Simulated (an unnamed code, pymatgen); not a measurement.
# From a powder pattern to the unit cell

Radiation: neutrons of λ = 1.5402 Å. One phase. It contains Pb, Re and Sn.

The pattern is calculated, not measured: kinematic powder neutron diffraction, constant wavelength, bound coherent scattering lengths of natural elements, Lorentz factor 1/(sin² θ cos θ), nuclear scattering alone (pymatgen; no thermal factor). Listed are lines of intensity 0.5 or more between 10° and 75°, the first 20.

2θ in degrees (relative intensity): 15.104 (16), 22.739 (6.8), 25.098 (28), 30.478 (26), 33.229 (56), 34.062 (26), 34.935 (100), 37.450 (11), 38.363 (2.6), 39.101 (66), 41.348 (9.3), 45.708 (8.5), 46.350 (2.3), 46.441 (2.9), 48.939 (54), 49.592 (4.7), 51.514 (6.4), 52.227 (55), 54.610 (5.6), 54.772 (10)

Find the lattice, the cell and the symmetry.

The lines index on tetragonal axes, where 1/d² = (h² + k²)/a² + l²/c². Least squares over the listed lines gives 1/a² = 0.072324 and 1/c² = 0.007281 Å⁻².

| 2θ (°) | 1/d² obs | hkl | 1/d² calc |
| --- | --- | --- | --- |
| 15.104 | 0.02913 | 002 | 0.02912 |
| 22.739 | 0.06553 | 003 | 0.06553 |
| 25.098 | 0.07960 | 101 | 0.07960 |
| 30.478 | 0.11650 | 004 | 0.11650 |
| 33.229 | 0.13786 | 103 | 0.13785 |
| 34.062 | 0.14465 | 110 | 0.14465 |
| 34.935 | 0.15192 | 111 | 0.15193 |
| 37.450 | 0.17377 | 112 | 0.17377 |
| 38.363 | 0.18203 | 005 | 0.18203 |
| 39.101 | 0.18882 | 104 | 0.18882 |
| 41.348 | 0.21017 | 113 | 0.21018 |
| 45.708 | 0.25435 | 105 | 0.25435 |
| 46.350 | 0.26115 | 114 | 0.26114 |
| 46.441 | 0.26212 | 006 | 0.26212 |
| 48.939 | 0.28930 | 200 | 0.28929 |
| 49.592 | 0.29658 | 201 | 0.29658 |
| 51.514 | 0.31842 | 202 | 0.31842 |
| 52.227 | 0.32667 | 115 | 0.32667 |
| 54.610 | 0.35483 | 203 | 0.35482 |
| 54.772 | 0.35677 | 007 | 0.35677 |

Cell: a = 3.7184 Å, c = 11.7193 Å; volume 162.0 Å³.

In the true structure no condition holds for general hkl: the lattice is primitive. Further conditions: hk0: h+k=2n (conditions on zones mark glide planes, those on rows screw axes). Absences alone leave P4/n and P4/nmm; intensities must choose among them.

The lines alone don't give the cell's content. In the model, 2 formula units of ReSnPb fill the cell, 27.0 Å³ a site, density 10.50 g/cm³.

The pattern was computed from this structure, ReSnPb, P4/nmm (no. 129, origin choice 1):

| site | atom | x | y | z |
| --- | --- | --- | --- | --- |
| 2c | Pb | 1/2 | 0 | 0.7070 |
| 2c | Re | 1/2 | 0 | 0.4615 |
| 2a | Sn | 1/2 | 1/2 | 0 |

A made-up structure: cell and coordinates come from a PBE relaxation of a made-up starting structure.

Run times and hardware (ReSnPb), all on 4 threads of Arm Neoverse V2, shared host:

| program | run | level | atoms | k-mesh | cutoff | wall time |
| --- | --- | --- | --- | --- | --- | --- |
| pymatgen | neutron powder pattern | – | – | – | – | 1.1 s |
| unnamed code | cell relaxation | PBE | 6 | 7×7×4 | 420 eV | 50 s |

[A formula made up here can match a known compound.]
